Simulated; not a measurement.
Two G0W0 runs on SiS2 (1T monolayer).

The cell holds 3 atoms: 1 Si and 2 S. Cell: a = 3.301 Å, b = 3.301 Å, c = 28.500 Å, α = 90.0°, β = 90.0°, γ = 120.0°. Vacuum lies along c.

```
Si S
1.0
     3.30073    0.00000    0.00000
    -1.65037    2.85852    0.00000
     0.00000    0.00000   28.50000
Si S
1 2
Direct
  0.00000 0.00000 0.50000
  0.33333 0.66667 0.54644
  0.66667 0.33333 0.45356
```

The structure was relaxed with PBE. The runs that relaxed it are not among those shown.

The first (start PBE, 3×3×1 mesh, 242 empty bands, screening to 54 eV, PAW set soft_1 files; 4 threads of Arm Neoverse V1, shared host) gave, on its mesh: starting gap 2.46 eV, G0W0 gap 3.51 eV, mean of 1 + 4πα/V (set by the cell height) 2.68, 8.2 s.

The second gave: starting gap 1.49 eV, G0W0 gap 2.89 eV, mean of 1 + 4πα/V (set by the cell height) 1.97, 82 s.

Question: What was changed in the input? Choose among start, files, mesh, bands and cutoff, frequency model or another key.

Changed: mesh from 3×3×1 to 9×9×1. Other changes could give like numbers; this is the one that was made.

Limits: not at the basis limit; coarse mesh for a sheet.

[Paths, hosts, dates, memory and timing lines, banners, echoed tables and standing remarks are left out of the program output.]

[Logs are printed without paths, hosts, clocks, repeated set-up lines and the standing remarks that a program may print on its own settings, such as how far it seeks lower states.]

[Runs of the session that timed out or met a known fault of the program may be left out.]

[Cells called generated may have been cut or substituted from an entry of the Crystallography Open Database or the Materials Project.]

[Hosts, paths, dates, database ids (printed as entryN), source tags and the programs' standing remarks are cut or masked in the printed files.]
